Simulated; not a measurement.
# λ, α²F and ρ(T) of CoRe in the Bh ordering, part 3 of 5

Each step names its level of theory.

So far. Step 5 (Tight relaxation): The largest force is now zero by symmetry and the largest stress component 0.0055 GPa, small enough for phonons. Step 6 (Lattice stability: q 2×2×1, k 8×8×4): Among the solved wavevectors the lowest mode, translations apart, is 80.4 cm⁻¹, so these are real on this k mesh.

The structure was built from a prototype and need not be the compound's stable phase.

### 7. Resistivity: q 2×2×1, k 8×8×4, scattering 12×12×8

Level of this step: DFT PBEsol, scalar-relativistic, plane waves, PAW.

The cheapest meshes give a first estimate and the cost of a run.

File input.yaml:

```yaml
crystal:
  lattice:
    - [2.6461107208, -2.9013e-06, 0.0]
    - [-1.3230528478, 2.2916005561, 0.0]
    - [0.0, 0.0, 4.0944028294]
  atoms:
    - { symbol: Co, position: [0.3333333333, 0.6666666667, 0.25] }
    - { symbol: Re, position: [0.6666666667, 0.3333333333, 0.75] }
kpoints:
  mp_grid: { grid: [8, 8, 4] }
hamiltonian:
  xc: pbesol
scf:
  occupations: { method: methfessel_paxton, width: 0.2 }
output:
  eigenvalues: true
phonons:
  method: dfpt
  qmesh: [2, 2, 1]
  temperatures: { t_max: 1000, t_step: 50 }
  qpath:
    path:
      - [[0.0, 0.0, 0.0], [0.5, 0.0, 0.0], [0.33333333, 0.33333333, 0.0], [0.0, 0.0, 0.0], [0.0, 0.0, 0.5], [0.5, 0.0, 0.5], [0.33333333, 0.33333333, 0.5], [0.0, 0.0, 0.5]]
      - [[0.5, 0.0, 0.5], [0.5, 0.0, 0.0]]
      - [[0.33333333, 0.33333333, 0.5], [0.33333333, 0.33333333, 0.0]]
    npoints: 10
  electrical_resistivity:
    mesh: [12, 12, 8]
    temperatures: [20.0, 50.0, 77.0, 100.0, 150.0, 200.0, 300.0, 400.0, 600.0, 800.0]
  electron_occupations: "off"
```

Run with:

```sh
dft run input.yaml --threads 4 --pin off --max-ram 8192MiB --backend cpu --events-out ev --progress --plain --runs-dir out
```

Numbers of over 12 decimals in the logs are rounded to 6 here.

Output:

```text
[...]
Crystal: 2 atoms, lattice volume = 24.828 Å³
Basis set: ecut = 420 eV, 487 PW (Γ), exchange–correlation on 36×36×60 points (8 copies of the dense FFT grid, shifted against one another)
Bands: 20, of which v1, the nominal top of the filled ones, is band 16 counted from 1 (15 counted from 0)
Symmetry: 12 space group operations
k-points: 30 of 256 (time reversal used)
[...]
SCF iter   1: F=—  HF=-15830.152573 eV  |F-HF|=—  |Δ(HF+E_count)|=         —  Δρ=5.26e-2  dr2=5.38e-1  ethr=1.77e-3  ⟨swp⟩=4.3  Hψ=2267  notcnv=0
[...]
SCF iter   9: F=-15830.122361 eV  HF=-15830.122361 eV  |F-HF|=0.00e0  |Δ(HF+E_count)|=  1.82e-11  S|Δr|=    0.00e0  Δρ=4.22e-7  dr2=7.59e-12  ethr=1.00e-12  ⟨swp⟩=5.0  Hψ=2972  notcnv=0
SCF 1 converged in 9 iterations: F = -15830.122361 eV  dr2 = 7.59e-12
[...]
SCF iter   1: F=—  HF=-15830.152573 eV  |F-HF|=—  |Δ(HF+E_count)|=         —  Δρ=5.26e-2  dr2=5.38e-1  ethr=1.77e-3  ⟨swp⟩=4.3  Hψ=2267  notcnv=0
[...]
SCF iter   9: F=-15830.122361 eV  HF=-15830.122361 eV  |F-HF|=1.82e-12  |Δ(HF+E_count)|=  1.82e-11  S|Δr|=    0.00e0  Δρ=4.20e-7  dr2=7.52e-12  ethr=1.00e-12  ⟨swp⟩=2.0  Hψ=1755  notcnv=0
SCF 2 converged in 9 iterations: F = -15830.122361 eV  dr2 = 7.52e-12
[...]
SCF converged after 9 iterations
[...]
Free energy (F): -15830.122361 eV
[...]
Internal energy: -15830.120325 eV  (E = F + TS)
E sigma→0 (E₀):  -15830.121852 eV
Entropy (-TS):   -0.002036 eV (-1.018 meV/atom)
Fermi energy:    22.531077 eV
[...]
--- Band table (eV; the first three rows and the last of 30) ---
  k-point 0: bands = [... 12 lower, 20.7433, 21.1672, 21.1672, 21.2206, 21.2206, 23.0512, 24.9289, 24.9289]
  k-point 1: bands = [... 12 lower, 20.4690, 20.8843, 20.8843, 21.3522, 21.9167, 21.9167, 24.9391, 24.9391]
  k-point 2: bands = [... 12 lower, 20.1018, 20.1898, 20.6160, 20.6160, 22.4464, 22.4464, 24.8819, 24.8819]
  k-point 29: bands = [... 12 lower, 20.0909, 20.2904, 21.8322, 21.8382, 22.8259, 24.7324, 27.1109, 31.3354]
[...]
ASR residual: 1.261e-4 → 0.000e0 eV/Å²; symmetrization residual: 1.677e-7 eV/Å²
  ASR residual per site (eV/Å²): 5.12e-5 1.26e-4
  Γ frequencies (cm⁻¹): 0.00 0.00 0.00 169.66 169.66 259.06
--- Phonons (arbitrary-q DFPT): 2 irreducible q on the 2×2×1 mesh ---
[...]
interpolated dispersion: 93 rows × 6 modes
[...]
--- Electrical resistivity: potentials and phonons of a 2×2×1 supercell ---
  scattering by harmonic phonons alone, with no dipole-dipole term; scattering by other electrons, impurities, surfaces and spin disorder is left out, and so is spin–orbit coupling
  the resistivity is that of a variational response, whose dependence on the energy is improved iteratively
  at the Fermi level of each mesh (of a tensor a third of its trace):
           mesh   spin    states/(eV spin)  plasma energy (eV)         λ      λ_tr    ħω_log (meV)
        12×12×8                     1.1171              6.4482    0.5498    0.6825          16.667
          6×6×4                     1.5694              6.9067    0.4621    0.7254          18.225
  resistivity on the deck's mesh, µΩ·cm:
     T (K)       trace/3  mesh converged            xx            yy            zz    lowest order   relaxation time
     20.00     1.4173e-2              no     1.3077e-2     1.3077e-2     1.6366e-2       4.4850e-2         1.6036e-2
     50.00     6.6254e-1              no     6.0026e-1     6.0026e-1     7.8710e-1        1.0828e0         6.7405e-1
     77.00      2.1863e0              no      2.0035e0      2.0035e0      2.5519e0        2.8984e0          2.1779e0
    100.00      3.8074e0              no      3.5078e0      3.5078e0      4.4065e0        4.6606e0          3.7665e0
    150.00      7.4299e0              no      6.8715e0      6.8715e0      8.5466e0        8.5133e0          7.3068e0
    200.00      1.0876e1              no      1.0068e1      1.0068e1      1.2491e1        1.2205e1          1.0675e1
    300.00      1.7330e1              no      1.6049e1      1.6049e1      1.9890e1        1.9213e1          1.6992e1
    400.00      2.3496e1              no      2.1766e1      2.1766e1      2.6957e1        2.5946e1          2.3033e1
    600.00      3.5499e1              no      3.2916e1      3.2916e1      4.0667e1        3.9035e1          3.4794e1
    800.00      4.7345e1              no      4.3928e1      4.3928e1      5.4179e1        5.1885e1          4.6409e1
  mean free path at 20 K (of a tensor a third of its trace): 6011 nm by what each carries, 3976 by the Fermi surface alone
  Hall coefficient in a weak field at 20 K (a third of the trace): 5.556e-11 m³/C (as a tensor it moves by 31.6 % between the two finest meshes); by each state's relaxation time: 6.721e-11 m³/C; by a constant relaxation time: 1.145e-11 m³/C
[...]
the resistivity times a path that all electrons share, by the Fermi surface of the deck's mesh alone (a third of the trace): 5.601e-16 Ω·m²
  not converged in the mesh (λ; λ_tr; the resistivity at 20 K by 28.94 %; the resistivity at 50 K by 34.29 %; the resistivity at 77 K by 30.93 %; the resistivity at 100 K by 29.52 %; the resistivity at 150 K by 29.84 %; the resistivity at 200 K by 30.50 %; the resistivity at 300 K by 32.27 %; the resistivity at 400 K by 33.33 %; the resistivity at 600 K by 34.23 %; the resistivity at 800 K by 33.94 %): between neighb [...]
  vibrations of 4 cells: unjudged by the run; compare a larger repeat
  the changes of the potential over all sites missed a rigid shift's by 0.00 % (the site terms' by 0.01 %)
  between the force constants' wavevectors the phonons are obtained by Fourier interpolation alone: phonons.electron_occupations is off
```

It took 50 s on 4 threads of Arm Neoverse V2, shared host; peak memory 0.64 GiB; 3.1 min of CPU time.

Numbers from this step:

```
resistivity at 300 K                 : 17.33 μΩ cm, mean of the axes
coupling constant λ                  : 0.5498
density of states at the Fermi level : 1.117 states/eV a spin and cell
log mean phonon energy ħω_log        : 16.67 meV
transport coupling constant λ_tr     : 0.722, 0.722, 0.6037 (xx, yy, zz)
Drude plasma energy                  : 6.718, 6.718, 5.871 eV (xx, yy, zz)
resistivity times mean free path     : 5.402, 5.402, 6.001 × 10⁻¹⁶ Ω m² (xx, yy, zz)
second-moment phonon energy ħω₂      : 19.62 meV, from the broadened α²F curve
coupling λ by branch                 : 0.16, 0.0765, 0.0947, 0.0918, 0.0768, 0.0501 (branches by rank of frequency)
```

Some points of the scattering mesh along the symmetry lines, up to three branches each (those of largest λ), at most 39 rows; the frequencies are those of the scattering step, which can differ from the solved and plainly interpolated ones; single rows converge slowly. Mode couplings:

| q1 | q2 | q3 | branch | ħω (meV) | λ_q | half width (meV) |
| --- | --- | --- | --- | --- | --- | --- |
| 0.3333 | 0 | 0 | 1 | 8.78 | 0.182 | 0.0493 |
| 0.3333 | 0 | 0 | 4 | 22.27 | 0.121 | 0.21 |
| 0.3333 | 0 | 0 | 5 | 25.74 | 0.122 | 0.284 |
| 0.3333 | 0.3333 | 0 | 1 | 14.25 | 0.132 | 0.094 |
| 0.3333 | 0.3333 | 0 | 4 | 23.42 | 0.17 | 0.327 |
| 0.3333 | 0.3333 | 0 | 5 | 24.27 | 0.138 | 0.286 |
| 0 | 0 | 0.125 | 3 | 5.33 | 0.2 | 0.0199 |
| 0 | 0 | 0.125 | 4 | 20.74 | 0.125 | 0.189 |
| 0 | 0 | 0.125 | 5 | 20.74 | 0.125 | 0.189 |
| 0.0833 | 0 | 0.5 | 3 | 15.66 | 0.0767 | 0.066 |
| 0.0833 | 0 | 0.5 | 5 | 18.88 | 0.066 | 0.0826 |
| 0.0833 | 0 | 0.5 | 6 | 28.19 | 0.0866 | 0.242 |
| 0.4167 | 0 | 0.5 | 1 | 10.74 | 0.183 | 0.0743 |
| 0.4167 | 0 | 0.5 | 2 | 14.52 | 0.0974 | 0.0721 |
| 0.4167 | 0 | 0.5 | 3 | 20.17 | 0.104 | 0.148 |
| 0.25 | 0.25 | 0.5 | 2 | 16.64 | 0.123 | 0.12 |
| 0.25 | 0.25 | 0.5 | 3 | 21.64 | 0.0956 | 0.157 |
| 0.25 | 0.25 | 0.5 | 4 | 24.11 | 0.0895 | 0.183 |
| 0.5 | 0 | 0.375 | 1 | 10.65 | 0.113 | 0.0451 |
| 0.5 | 0 | 0.375 | 3 | 20.36 | 0.0889 | 0.129 |
| 0.5 | 0 | 0.375 | 4 | 25.25 | 0.0828 | 0.185 |
| 0.3333 | 0.3333 | 0.5 | 1 | 14.25 | 0.103 | 0.0736 |
| 0.3333 | 0.3333 | 0.5 | 4 | 23.42 | 0.103 | 0.198 |
| 0.3333 | 0.3333 | 0.5 | 5 | 23.42 | 0.103 | 0.198 |
| 0.3333 | 0.3333 | 0 | 1 | 14.25 | 0.132 | 0.094 |
| 0.3333 | 0.3333 | 0 | 4 | 23.42 | 0.17 | 0.327 |
| 0.3333 | 0.3333 | 0 | 5 | 24.27 | 0.138 | 0.286 |

By its own test the run is not converged in the mesh. λ = 0.550 and 17.3 μΩ cm at 300 K. The run's own test puts 32 % between its two finest meshes on the component of the resistivity at 300 K that moves most, so it is not converged. By the run's own test λ moves by 16 % between its two finest scattering meshes.

### 8. Electron–phonon run: q 3×3×2, k 9×9×6, scattering 18×18×8

The next rung changes the q mesh, which sets the reach of the force constants and couplings; the k mesh of the density and its response; the scattering mesh, which samples the Fermi surface; the phonon self-energy between the q points, now taken in.

input.yaml, as its differences from that of step 7:

```diff
@@ -9,3 +9,3 @@
 kpoints:
-  mp_grid: { grid: [8, 8, 4] }
+  mp_grid: { grid: [9, 9, 6] }
 hamiltonian:
@@ -18,3 +18,3 @@
   method: dfpt
-  qmesh: [2, 2, 1]
+  qmesh: [3, 3, 2]
   temperatures: { t_max: 1000, t_step: 50 }
@@ -27,4 +27,3 @@
   electrical_resistivity:
-    mesh: [12, 12, 8]
+    mesh: [18, 18, 8]
     temperatures: [20.0, 50.0, 77.0, 100.0, 150.0, 200.0, 300.0, 400.0, 600.0, 800.0]
-  electron_occupations: "off"
```

Output:

```text
[...]
600.00      2.6394e1              no      2.3097e1      2.3097e1      3.2990e1        2.9278e1          2.6237e1
    800.00      3.5426e1              no      3.1094e1      3.1094e1      4.4090e1        3.9141e1          3.5177e1
[...]
vibrations of 18 cells: unjudged by the run; compare a larger repeat
[...]
at the force constants' own smearing the fine mesh and the k-points of their solves give squared frequencies that differ by 9.8 % of the larger at the most, at (0.3333, 0.3333, -0.5)
[key lines of the parts left out:]
SCF converged after 9 iterations
Free energy (F): -15830.142567 eV
Fermi energy:    22.445202 eV
```

Run time: 3.4 min. Hardware: 4 threads; peak memory 1.8 GiB.

Numbers from this step:

| Quantity | Value |
| --- | --- |
| zero point energy | 0.06768 eV/cell |
| highest frequency, solved or plainly interpolated | 286.1 cm⁻¹ |
| Debye temperature (second moment) | 355 K |
| resistivity at 300 K | 12.68 μΩ cm, mean of the axes |
| coupling constant λ | 0.4516 |
| density of states at the Fermi level | 1.2 states/eV a spin and cell |
| log mean phonon energy ħω_log | 18.11 meV |
| transport coupling constant λ_tr | 0.5803, 0.5803, 0.5124 (xx, yy, zz) |
| Drude plasma energy | 6.932, 6.932, 5.87 eV (xx, yy, zz) |
| resistivity times mean free path | 5.115, 5.115, 6.033 × 10⁻¹⁶ Ω m² (xx, yy, zz) |
| second-moment phonon energy ħω₂ | 21.45 meV, from the broadened α²F curve |
| coupling λ by branch | 0.12, 0.0785, 0.0793, 0.0668, 0.0658, 0.041 (branches by rank of frequency) |

The Eliashberg function α²F has structure finer than the step of the table below, so its rows give means over 1 meV, whole bins alone (the curve runs from 0.137 to 35.0 meV). Peaks (meV: height): α²F 14.2: 0.360, 23.8: 0.761, 27.9: 0.391, 33.1: 0.371; α²F tr 15.3: 0.513, 23.8: 0.897, 27.9: 0.574, 33.1: 0.456.

Eliashberg function α²F against phonon energy; means over each step:

| phonon energy (meV) | α²F | α²F tr |
| --- | --- | --- |
| 1 | 5.3e-5 | 0 |
| 2 | 7.7e-4 | 6.6e-5 |
| 3 | 0.00358 | 3.6e-4 |
| 4 | 0.00770 | 0.00119 |
| 5 | 0.0130 | 0.00317 |
| 6 | 0.0189 | 0.00692 |
| 7 | 0.0257 | 0.0127 |
| 8 | 0.0313 | 0.0199 |
| 9 | 0.0365 | 0.0284 |
| 10 | 0.0438 | 0.0409 |
| 11 | 0.0560 | 0.0620 |
| 12 | 0.0712 | 0.0899 |
| 13 | 0.0970 | 0.134 |
| 14 | 0.267 | 0.366 |
| 15 | 0.292 | 0.432 |
| 16 | 0.101 | 0.149 |
| 17 | 0.105 | 0.144 |
| 18 | 0.102 | 0.135 |
| 19 | 0.0954 | 0.128 |
| 20 | 0.0993 | 0.134 |
| 21 | 0.123 | 0.153 |
| 22 | 0.210 | 0.199 |
| 23 | 0.269 | 0.314 |
| 24 | 0.496 | 0.584 |
| 25 | 0.181 | 0.241 |
| 26 | 0.225 | 0.329 |
| 27 | 0.289 | 0.422 |
| 28 | 0.337 | 0.470 |
| 29 | 0.230 | 0.304 |
| 30 | 0.0202 | 0.0315 |
| 31 | 0.0182 | 0.0286 |
| 32 | 0.143 | 0.208 |
| 33 | 0.285 | 0.365 |
| 34 | 0.198 | 0.266 |

By its own test the run is not converged in the mesh. λ = 0.452 and 12.7 μΩ cm at 300 K, against 0.550 and 17.3 in the run with q 2×2×1, k 8×8×4, scattering 12×12×8 (-17.9 % and -26.8 %). N(E_F) moves by +7.4 % and the coupling-weighted phonon energy by +9.3 %; λ goes as N/ω², which would give -10.1 % if the matrix elements stayed. The run's own test puts 31 % between its two finest meshes on the component of the resistivity at 300 K that moves most, more than that change.

### 9. Tight relaxation (PBEsol+D3(BJ), PAW)

The cell is relaxed again with the dispersion correction; in a dense metal this tests the correction and need not improve the cell.

This step: DFT PBEsol+D3(BJ), scalar-relativistic, plane waves, PAW.

File input.yaml:

```yaml
crystal:
  lattice:
    - [2.646468788, -2.9017e-06, 0.0]
    - [-1.323231881, 2.2919106516, 0.0]
    - [0.0, 0.0, 4.0940942599]
  atoms:
    - { symbol: Co, position: [0.3333333333, 0.6666666667, 0.25] }
    - { symbol: Re, position: [0.6666666667, 0.3333333333, 0.75] }
kpoints:
  mp_grid: { grid: [12, 12, 8] }
hamiltonian:
  xc: pbesol
  dispersion: d3bj
scf:
  occupations: { method: methfessel_paxton, width: 0.2 }
output:
  forces: true
  stress: true
  eigenvalues: true
relax:
  adjacent_minimum: "off"
  f_tol: 0.001
  max_steps: 60
  cell: { stress_tol: 0.01 }
```

Output:

```text
[the first part of the log is left out]
  E_vxc        = -511.391559  (∫ρ·V_xc dr)
  E_paw        = -10012.989545  (= ΣΔE_a)
  E_vpaw       = -632.130600  (= ΣTr[D̂ρ^β])
  E_aug_tail   = -0.000002  (compensation charges beyond the density's cutoff)
  E_ewald      = -4635.845506
  E_disp       = -1.119239  (pairwise vdW)
  E_core_change = 0.421681  (= ΣΔE_core)
  E_smearing   = 0.001964  (= −TS)
  E_closure    = -0.000000  (closes the sum)
  Σ components = -15831.249449   (vs F -15831.249449, Δ=0.00e0)
[...]
--- Stress (GPa, compression-positive) ---
       -0.000810       0.000000      -0.000000
       -0.000000      -0.000810       0.000000
       -0.000000       0.000000      -0.000158
  P = ⅓ Tr σ = -0.0006 GPa (-0.006 kbar)
--- Band table (eV; the first three rows and the last of 95) ---
[...]
--- Relaxed structure (6 steps of the walk, 6 accepted, 2 SCFs on fresh bases) ---
[...]
cell:  # Å, volume = 24.3152 Å³
    - [2.628561, -2.8820965673679543e-6, 0]
    - [-1.314278, 2.276402, 0]
    - [0, 0, 4.063601]
  atoms:
    - { symbol: Co, position: [0.333333, 0.666667, 0.25] }
    - { symbol: Re, position: [0.666667, 0.333333, 0.75] }
```

Elapsed: 9.4 s, on 4 threads; peak memory 0.39 GiB.

Relaxation path:

| step | energy less that of the first step (eV) | largest force component (eV/Å) | pressure (GPa) | volume (Å³) |
| --- | --- | --- | --- | --- |
| 1 | 0.0000 | 0.0000 | -7.18 | 24.83 |
| 2 | -0.0090 | 0.0000 | 3.92 | 24.06 |
| 3 | -0.0123 | 0.0000 | -0.18 | 24.33 |
| 4 | -0.0123 | 0.0000 | -0.02 | 24.32 |
| 5 | -0.0123 | 0.0000 | 0.00 | 24.32 |
| 6 | -0.0118 | 0.0000 | -0.02 | 24.32 |
| 7 | -0.0118 | 0.0000 | 0.00 | 24.32 |
| 8 | -0.0118 | 0.0000 | 0.00 | 24.32 |

The log counts 2 steps on a newly chosen plane-wave basis, not all of them marked here; energy and pressure can jump at such steps.

```csv
"conventional cell, symmetrised",before,after,change
a (Å),2.646,2.629,-0.7 %
b (Å),2.646,2.629,-0.7 %
c (Å),4.094,4.064,-0.7 %
volume (Å³/atom),12.42,12.16,-2.1 %
```

The relaxed structure:

```
Co Re
1.0
     2.62856    0.00000    0.00000
    -1.31428    2.27640    0.00000
     0.00000    0.00000    4.06360
Co Re
1 1
Direct
  0.33333 0.66667 0.25000
  0.66667 0.33333 0.75000
```

This step gave:

* pressure: -5.93e-4 GPa
* volume per atom: 12.16 Å³

The largest force is now zero by symmetry and the largest stress component 8.1e-4 GPa, small enough for phonons.

(Continued in part 4 of 5.)

[Logs are printed without paths, hosts, clocks, repeated set-up lines and the standing remarks that a program may print on its own settings, such as how far it seeks lower states.]

[Hosts, paths, dates, database ids (printed as entryN), source tags and the programs' standing remarks are cut or masked in the printed files.]
